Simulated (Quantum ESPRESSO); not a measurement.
# OCH3 on Zr(0001), fcc start, 2x2 cell: photoemission fingerprints, part 2 of 8

Aim: how the adsorbate changes the work function, the valence spectrum and the core levels in OCH3 on Zr(0001), fcc start, 2x2 cell.

Quantum ESPRESSO 7.5; DFT, PBE, plane waves, ultrasoft GBRV pseudopotentials, scalar-relativistic.

So far, work function, upper face (eV): step 3 (the clean face: planar potential) 4.16.

**4. Projected DOS and spectra**

projwfc.x splits the states by atom and shell, which the spectra need, since each shell has its own cross section.

projwfc.in reads:

```
&projwfc
  prefix = 'pes'
  outdir = './tmp'
  filpdos = 'pes'
  ngauss = 0
  degauss = 0.00735
  DeltaE = 0.05
  Emin = -25.75
  Emax = 16.25
/
```

Started as:

```sh
$ OMP_NUM_THREADS=1 mpirun -n 4 projwfc.x -in projwfc.in > projwfc.out
```

Log:

```text
[banner, memory and clock lines left out]
Program PROJWFC v.7.5 starts

          URL

     ./tmp/pes.save/

     IMPORTANT: XC functional enforced from input :
     Exchange-correlation= PBE
                           (   1   4   3   4   0   0   0)
     Any further DFT definition will be discarded
     Please, verify this is what you really want

     Check: negative core charge=   -0.000001

     negative rho (up, down):  2.405E-01 0.000E+00

     Adding external electric field

     Computed dipole along edir(3) :
        Dipole                0.0021 Ry au,          0.0053 Debye
        Dipole field          0.0000 Ry au,

        Potential amp.       -0.0016 Ry
        Total length         41.2807 bohr

     Gaussian broadening (read from input): ngauss,degauss=   0    0.007350

     Calling projwave ....
     one sub-group per band group will be used

     linear algebra parallelized on   4 procs

  Problem Sizes
  natomwfc =           52
  nx       =           26
  nbnd     =           36
  nkstot   =          164
  npwx     =         1573
  nkb      =           72

     Atomic states used for projection
     (read from pseudopotential files):

     state #   1: atom   1 (Zr ), wfc  1 (l=0 m= 1)
     state #   2: atom   1 (Zr ), wfc  2 (l=1 m= 1)
     state #   3: atom   1 (Zr ), wfc  2 (l=1 m= 2)
     state #   4: atom   1 (Zr ), wfc  2 (l=1 m= 3)
     state #   5: atom   1 (Zr ), wfc  3 (l=2 m= 1)
     state #   6: atom   1 (Zr ), wfc  3 (l=2 m= 2)
     state #   7: atom   1 (Zr ), wfc  3 (l=2 m= 3)
     state #   8: atom   1 (Zr ), wfc  3 (l=2 m= 4)
     state #   9: atom   1 (Zr ), wfc  3 (l=2 m= 5)
     state #  10: atom   1 (Zr ), wfc  4 (l=0 m= 1)
     state #  11: atom   1 (Zr ), wfc  5 (l=1 m= 1)
     state #  12: atom   1 (Zr ), wfc  5 (l=1 m= 2)
     state #  13: atom   1 (Zr ), wfc  5 (l=1 m= 3)
     state #  14: atom   2 (Zr ), wfc  1 (l=0 m= 1)
     state #  15: atom   2 (Zr ), wfc  2 (l=1 m= 1)
     state #  16: atom   2 (Zr ), wfc  2 (l=1 m= 2)
[...]
state #  45: atom   4 (Zr ), wfc  3 (l=2 m= 2)
     state #  46: atom   4 (Zr ), wfc  3 (l=2 m= 3)
     state #  47: atom   4 (Zr ), wfc  3 (l=2 m= 4)
     state #  48: atom   4 (Zr ), wfc  3 (l=2 m= 5)
     state #  49: atom   4 (Zr ), wfc  4 (l=0 m= 1)
     state #  50: atom   4 (Zr ), wfc  5 (l=1 m= 1)
     state #  51: atom   4 (Zr ), wfc  5 (l=1 m= 2)
     state #  52: atom   4 (Zr ), wfc  5 (l=1 m= 3)

 k =   0.0000000000  0.0000000000  0.0000000000
==== e(   1) =   -44.79902 eV ====
     psi = 0.889*[#  40]+0.064*[#  37]+0.014*[#  36]+0.009*[#  27]+0.008*[#  49]
          +0.007*[#  44]+0.003*[#  23]+0.002*[#  24]+0.002*[#  31]
    |psi|^2 = 1.000
==== e(   2) =   -44.72242 eV ====
     psi = 0.861*[#   1]+0.071*[#  24]+0.024*[#  14]+0.019*[#  23]+0.008*[#  10]
          +0.006*[#   5]+0.004*[#  37]+0.003*[#  36]+0.002*[#  18]+0.001*[#  27]

    |psi|^2 = 1.000
==== e(   3) =   -44.46232 eV ====
     psi = 0.784*[#  27]+0.066*[#  14]+0.051*[#  24]+0.040*[#  50]+0.013*[#  49]
          +0.009*[#  40]+0.007*[#  23]+0.007*[#  37]+0.006*[#  31]+0.005*[#  10]
          +0.005*[#  11]+0.003*[#  44]+0.002*[#   1]+0.002*[#  36]
    |psi|^2 = 1.000
==== e(   4) =   -44.36016 eV ====
     psi = 0.772*[#  14]+0.076*[#  27]+0.044*[#  11]+0.039*[#  37]+0.024*[#   1]
          +0.011*[#  10]+0.011*[#  18]+0.006*[#  36]+0.005*[#  31]+0.005*[#   5]
          +0.003*[#  50]+0.002*[#  40]
    |psi|^2 = 1.000
==== e(   5) =   -23.08904 eV ====
     psi = 0.338*[#   2]+0.280*[#  41]+0.190*[#  15]+0.151*[#  28]+0.013*[#  24]
          +0.012*[#  37]+0.007*[#  11]+0.006*[#  50]
    |psi|^2 = 1.000
==== e(   6) =   -22.99878 eV ====
     psi = 0.484*[#  41]+0.347*[#   2]+0.075*[#  15]+0.059*[#  28]+0.007*[#  50]
          +0.006*[#  11]+0.006*[#  36]+0.005*[#  23]+0.004*[#  37]+0.003*[#  24]

    |psi|^2 = 1.000
==== e(   7) =   -22.51627 eV ====
     psi = 0.468*[#  28]+0.178*[#  41]+0.162*[#  15]+0.158*[#   2]+0.010*[#  23]
          +0.006*[#  49]+0.005*[#  36]+0.005*[#  24]+0.003*[#  37]+0.002*[#  10]

    |psi|^2 = 1.000
==== e(   8) =   -22.42238 eV ====
     psi = 0.940*[#  42]+0.039*[#  51]+0.013*[#  29]+0.008*[#  43]
    |psi|^2 = 1.000
==== e(   9) =   -22.42238 eV ====
     psi = 0.940*[#  43]+0.039*[#  52]+0.013*[#  30]+0.008*[#  42]
    |psi|^2 = 1.000
==== e(  10) =   -22.36063 eV ====
     psi = 0.787*[#   4]+0.142*[#   3]+0.032*[#  13]+0.027*[#  17]+0.006*[#  12]
          +0.005*[#  16]
    |psi|^2 = 1.000
==== e(  11) =   -22.36063 eV ====
     psi = 0.787*[#   3]+0.142*[#   4]+0.032*[#  12]+0.027*[#  16]+0.006*[#  13]
          +0.005*[#  17]
    |psi|^2 = 1.000
==== e(  12) =   -22.16814 eV ====
     psi = 0.528*[#  15]+0.279*[#  28]+0.129*[#   2]+0.031*[#  41]+0.012*[#  10]
          +0.006*[#  49]+0.005*[#  37]+0.003*[#  36]+0.002*[#  50]+0.002*[#  11]
          +0.002*[#  24]
    |psi|^2 = 1.000
==== e(  13) =   -22.12868 eV ====
     psi = 0.550*[#  29]+0.313*[#  30]+0.052*[#  16]+0.029*[#  17]+0.023*[#  38]
          +0.013*[#  39]+0.007*[#  42]+0.004*[#  43]+0.003*[#   3]+0.002*[#   4]
          +0.001*[#  25]
    |psi|^2 = 1.000
==== e(  14) =   -22.12868 eV ====
     psi = 0.550*[#  30]+0.313*[#  29]+0.052*[#  17]+0.029*[#  16]+0.023*[#  39]
          +0.013*[#  38]+0.007*[#  43]+0.004*[#  42]+0.003*[#   4]+0.002*[#   3]
          +0.001*[#  26]
    |psi|^2 = 1.000
==== e(  15) =   -22.03861 eV ====
     psi = 0.831*[#  16]+0.080*[#  29]+0.038*[#  25]+0.024*[#   3]+0.015*[#  17]
          +0.006*[#  38]+0.003*[#  12]+0.001*[#  30]
    |psi|^2 = 1.000
==== e(  16) =   -22.03861 eV ====
     psi = 0.831*[#  17]+0.080*[#  30]+0.038*[#  26]+0.024*[#   4]+0.015*[#  16]
          +0.006*[#  39]+0.003*[#  13]+0.001*[#  29]
    |psi|^2 = 1.000
[...]
psi = 0.276*[#  23]+0.274*[#  36]+0.152*[#  10]+0.140*[#  49]+0.037*[#  14]
          +0.034*[#  27]+0.024*[#  50]+0.023*[#  11]+0.012*[#   1]+0.010*[#  40]
          +0.005*[#  37]+0.005*[#  24]+0.003*[#   2]+0.002*[#  41]
[...]
psi = 0.249*[#  49]+0.226*[#  10]+0.122*[#  37]+0.114*[#  24]+0.071*[#  36]
          +0.068*[#  23]+0.029*[#   1]+0.028*[#  40]+0.020*[#  44]+0.020*[#   5]
          +0.015*[#  14]+0.014*[#  27]+0.005*[#  15]+0.005*[#  28]+0.004*[#  18]
          +0.004*[#  31]+0.002*[#  50]+0.002*[#   2]+0.002*[#  41]+0.001*[#  11]

[...]
+0.100*[#  44]+0.042*[#  18]+0.036*[#  31]+0.034*[#  36]+0.032*[#  11]
          +0.029*[#  50]+0.029*[#  23]+0.018*[#   1]+0.017*[#  40]+0.011*[#  27]
          +0.010*[#  14]+0.007*[#  15]+0.006*[#  28]
[...]
+0.063*[#  23]+0.042*[#  50]+0.041*[#  11]+0.037*[#  49]+0.026*[#  10]
[...]
+0.005*[#  36]+0.004*[#  30]+0.003*[#  37]+0.003*[#  10]
[...]
psi = 0.947*[#  42]+0.038*[#  51]+0.014*[#  29]
[...]
+0.006*[#  41]+0.003*[#  10]
[...]
psi = 0.929*[#   3]+0.037*[#  12]+0.033*[#  16]
[...]
+0.001*[#  24]
[...]
+0.002*[#  25]+0.002*[#  51]
[...]
+0.003*[#  12]
[...]
+0.005*[#  37]+0.003*[#   2]+0.002*[#  41]
[...]
+0.001*[#  33]
[...]
+0.002*[#  39]+0.002*[#  26]+0.001*[#  20]
[...]
+0.002*[#  13]+0.002*[#  41]
[...]
+0.003*[#  15]+0.002*[#  13]+0.001*[#  27]
[...]
+0.001*[#  13]+0.001*[#  23]
[...]
+0.001*[#  15]+0.001*[#  47]+0.001*[#  49]+0.001*[#  34]
[...]
+0.003*[#  15]+0.003*[#  44]+0.002*[#  23]
[...]
+0.001*[#  26]+0.001*[#  39]+0.001*[#  47]
[...]
+0.031*[#  35]+0.008*[#   6]+0.002*[#  12]+0.001*[#  25]
[...]
+0.002*[#  28]+0.001*[#  26]
[...]
+0.001*[#  51]
[...]
+0.001*[#  33]
[...]
+0.002*[#  51]+0.001*[#  12]
[...]
+0.002*[#   5]+0.002*[#  44]+0.002*[#  37]+0.002*[#  24]
[...]
+0.051*[#  48]+0.013*[#  22]+0.003*[#  35]
[...]
+0.003*[#  38]+0.002*[#  25]+0.001*[#  20]+0.001*[#  21]
[...]
k =   0.0000000000  0.1283000598  0.0000000000
[...]
+0.007*[#  36]+0.005*[#  44]+0.002*[#  31]
[...]
+0.003*[#  30]+0.003*[#  24]+0.002*[#  39]+0.001*[#  26]
[...]
psi = 0.947*[#  42]+0.036*[#  51]+0.016*[#  29]
[...]
psi = 0.926*[#   3]+0.038*[#  16]+0.034*[#  12]
[...]
+0.003*[#  50]+0.001*[#  10]+0.001*[#  26]+0.001*[#  31]
[...]
+0.001*[#  31]+0.001*[#  49]
[...]
+0.002*[#  25]+0.002*[#  51]
[...]
+0.001*[#   7]+0.001*[#  46]
[...]
+0.001*[#   1]+0.001*[#  40]
[...]
+0.003*[#  36]+0.002*[#  14]+0.002*[#  23]+0.001*[#  33]
[...]
k =   0.0000000000  0.1924500897  0.0000000000
[...]
+0.003*[#  24]+0.002*[#  23]+0.002*[#  10]+0.001*[#  44]
[...]
psi = 0.946*[#  42]+0.032*[#  51]+0.019*[#  29]+0.001*[#  48]
[...]
psi = 0.922*[#   3]+0.045*[#  16]+0.030*[#  12]+0.001*[#   9]
[...]
k =   0.0000000000  0.2566001197  0.0000000000
[...]
psi = 0.946*[#  42]+0.028*[#  51]+0.023*[#  29]+0.002*[#  48]
[...]
psi = 0.917*[#   3]+0.052*[#  16]+0.026*[#  12]+0.002*[#   9]
[...]
k =   0.0000000000  0.3207501496  0.0000000000
[...]
psi = 0.946*[#  42]+0.027*[#  29]+0.023*[#  51]+0.002*[#  48]
[...]
psi = 0.913*[#   3]+0.060*[#  16]+0.021*[#  12]+0.002*[#   9]
[...]
k =   0.0000000000  0.3849001795  0.0000000000
[...]
psi = 0.946*[#  42]+0.031*[#  29]+0.019*[#  51]+0.001*[#  48]
[...]
k =   0.0000000000  0.4490502094  0.0000000000
[...]
psi = 0.946*[#  42]+0.034*[#  29]+0.016*[#  51]
[...]
+0.002*[#  28]+0.002*[#  43]+0.001*[#  11]+0.001*[#  27]
[...]
+0.002*[#  44]+0.002*[#  14]+0.001*[#  33]+0.001*[#  43]
[...]
+0.001*[#  30]+0.001*[#  27]
[...]
+0.002*[#  51]+0.002*[#  12]
[...]
+0.004*[#  25]+0.003*[#   6]
[...]
k =   0.0000000000  0.5132002393  0.000000
[... cut ...]
00
[...]
+0.002*[#  52]+0.002*[#  14]+0.002*[#  28]+0.001*[#  41]
[...]
+0.002*[#  29]
[...]
+0.002*[#  50]
[...]
+0.001*[#  40]+0.001*[#  14]+0.001*[#  46]
[...]
+0.001*[#  29]
[...]
+0.001*[#  40]+0.001*[#  28]
[...]
+0.002*[#  10]+0.002*[#  15]+0.001*[#  28]+0.001*[#  29]
[...]
+0.001*[#   8]+0.001*[#  22]+0.001*[#  52]
[...]
+0.001*[#  37]+0.001*[#  49]
[...]
+0.001*[#  36]+0.001*[#  23]+0.001*[#  24]+0.001*[#  39]
[...]
+0.001*[#  23]
[...]
k =  -0.5000000000  0.6094252842  0.0000000000
[...]
+0.003*[#  47]+0.002*[#  32]+0.001*[#  44]
[...]
+0.002*[#  40]+0.002*[#  19]
[...]
+0.002*[#  21]+0.002*[#  32]+0.001*[#  36]
[...]
+0.002*[#  17]+0.001*[#  36]+0.001*[#  44]
[...]
+0.002*[#  19]+0.001*[#  17]
[...]
+0.001*[#  18]+0.001*[#  22]+0.001*[#  32]+0.001*[#  35]
[...]
+0.001*[#  36]+0.001*[#  15]+0.001*[#  19]+0.001*[#  22]
[...]
+0.002*[#  25]+0.002*[#  38]+0.001*[#  50]
[...]
+0.001*[#  32]
[...]
|psi|^2 = 1.000
==== e(  12) =   -22.51942 eV ====
     psi = 0.340*[#  16]+0.178*[#   2]+0.163*[#  28]+0.125*[#   4]+0.041*[#  29]
[...]
+0.001*[#  21]+0.001*[#  31]+0.001*[#  50]
    |psi|^2 = 1.000
==== e(  13) =   -22.44280 eV ====
     psi = 0.476*[#  30]+0.128*[#  28]+0.122*[#  17]+0.072*[#  15]+0.067*[#  16]
[...]
+0.001*[#  37]
    |psi|^2 = 1.000
==== e(  14) =   -22.35096 eV ====
     psi = 0.346*[#  30]+0.253*[#  28]+0.159*[#  17]+0.116*[#  16]+0.027*[#  41]
[...]
+0.002*[#  26]+0.001*[#  29]+0.001*[#  50]+0.001*[#  52]
    |psi|^2 = 1.000
==== e(  15) =   -22.26456 eV ====
     psi = 0.578*[#  17]+0.179*[#  28]+0.071*[#   2]+0.063*[#  16]+0.022*[#  15]
[...]
+0.001*[#   3]+0.001*[#  10]
    |psi|^2 = 1.000
==== e(  16) =   -22.22337 eV ====
     psi = 0.654*[#  15]+0.107*[#  28]+0.061*[#  30]+0.046*[#   3]+0.033*[#   4]
[...]
+0.002*[#  43]+0.001*[#  11]+0.001*[#  38]
    |psi|^2 = 1.000
==== e(  17) =     2.18492 eV ====
     psi = 0.095*[#   6]+0.086*[#  25]+0.085*[#  19]+0.084*[#  38]+0.069*[#  32]
[...]
+0.001*[#  33]
    |psi|^2 = 0.999
==== e(  18) =     2.26771 eV ====
     psi = 0.250*[#  19]+0.155*[#  32]+0.068*[#   6]+0.048*[#   9]+0.039*[#  12]
[...]
+0.020*[#  23]+0.020*[#  10]+0.020*[#  48]+0.019*[#  31]+0.019*[#  51]
          +0.016*[#  20]+0.017*[#  22]+0.016*[#  36]+0.015*[#  33]+0.013*[#  21]
          +0.012*[#  47]+0.012*[#   7]+0.011*[#  35]+0.011*[#  24]+0.010*[#  49]
          +0.009*[#  34]+0.007*[#  37]+0.007*[#  11]+0.005*[#   5]+0.004*[#   1]
          +0.004*[#  14]+0.004*[#  46]+0.004*[#  50]+0.004*[#   3]+0.004*[#  44]
          +0.003*[#  13]+0.003*[#  26]+0.003*[#  27]+0.003*[#  16]+0.002*[#  39]
          +0.002*[#  40]+0.002*[#  29]+0.001*[#  42]+0.001*[#  52]+0.001*[#   2]
          +0.001*[#  15]
    |psi|^2 = 0.999
==== e(  19) =     2.44217 eV ====
     psi = 0.210*[#  32]+0.140*[#  45]+0.097*[#  19]+0.074*[#   6]+0.055*[#  51]
          +0.038*[#  38]+0.030*[#  47]+0.028*[#  20]+0.024*[#  49]+0.022*[#   9]
          +0.022*[#  12]+0.021*[#  33]+0.021*[#  25]+0.021
```

Run time: 4.6 s. Hardware: 4 MPI ranks of Arm Neoverse V1, shared host.

Numbers from this step:

| Quantity | Value |
| --- | --- |
| zero of energy | Fermi level |
| share of occupied states in no projected shell | 0.001 of the occupied states in the window |
| DOS at the Fermi level | 7.38 states/eV/cell |

Maxima picked by a test of local sharpness, so broad peaks and shoulders can be missing; peaks within 0.45 eV of a curve's cut are left out. Valence peaks, by row:

| photon energy (eV) | binding energy (eV) | height (% of the maximum within 13 eV) | main shell | its share (%) |
| --- | --- | --- | --- | --- |
| 21.2 | 1.954 | 64.61 | Zr 4d | 99.12 |
| 21.2 | 0.8036 | 100 | Zr 4d | 99.25 |
| 21.2 | 0.1536 | 85.79 | Zr 4d | 99.06 |
| 60 | 26.85 | 219.1 | Zr 4p | 99.51 |
| 60 | 1.954 | 65.81 | Zr 4d | 94.44 |
| 60 | 0.8036 | 100 | Zr 4d | 97.01 |
| 60 | 0.1536 | 92.44 | Zr 4d | 97.43 |
| 600 | 26.8 | 238.5 | Zr 4p | 99.53 |
| 600 | 1.954 | 65.67 | Zr 4d | 95.08 |
| 600 | 0.8036 | 100 | Zr 4d | 97 |
| 600 | 0.1536 | 84.91 | Zr 4d | 96.73 |
| 1487 | 26.8 | 524.5 | Zr 4p | 99.73 |
| 1487 | 1.954 | 67.12 | Zr 4d | 89.12 |
| 1487 | 0.8036 | 100 | Zr 4d | 93.38 |
| 1487 | 0.1536 | 84.31 | Zr 4d | 92.82 |
| 5415 | 26.8 | 1624 | Zr 4p | 99.8 |
| 5415 | 2.154 | 85.16 | Zr 4d | 50.05 |
| 5415 | 0.8036 | 100 | Zr 4d | 72.2 |
| 5415 | 0.1536 | 84.16 | Zr 4d | 71.55 |

The spectra weight each projected shell by its atomic cross section (Dirac–Hartree–Slater) and angular factor, for linear light with the analyser at 10° from the polarisation. Broadening, on top of any smearing of the DOS itself: a Gaussian of 0.1 eV and a Lorentzian of 0.05 eV plus 0.08 times the binding energy (full widths), Fermi edge at 300 K. Each atom is damped by exp[−depth/(λ cos θ)], θ = 60° from the normal, λ from the universal curve. Curves are cut 10 eV under the photon energy, above any shell that the free atom's threshold puts out of reach, or at the lower edge of the window: 11.2 eV at 21.2 eV, 29.2 eV at 60 eV, 29.2 eV at 600 eV, 29.2 eV at 1486.7 eV and 29.2 eV at 5414.7 eV. Dipole terms alone, which is rough above 3 keV; no background, satellites or final-state effects.

How the area divides among the shells (%):

| shell | 21.2 eV | 60 eV | 600 eV | 1486.7 eV | 5414.7 eV |
| --- | --- | --- | --- | --- | --- |
| Zr 5s | 0.2 | 1.3 | 0.7 | 0.9 | 1.8 |
| Zr 4p | 0.0 | 76.5 | 78.8 | 88.9 | 95.0 |
| Zr 4d | 98.9 | 22.0 | 20.0 | 9.8 | 2.6 |

At the Fermi level the DOS is 7.38 states/eV a cell, and on the broadened curves Zr 4d holds 78 % of the total there.

(Part 2 of 8 ends here.)

[Logs are printed without paths, hosts, clocks, repeated set-up lines and the standing remarks that a program may print on its own settings, such as how far it seeks lower states.]

[Hosts, paths, dates, database ids (printed as entryN), source tags and the programs' standing remarks are cut or masked in the printed files.]

[Maps of the electrostatic potential energy from the unnamed code leave out the sawtooth potential of an applied field or a dipole correction, so their vacuum need not be flat; work functions include it.]
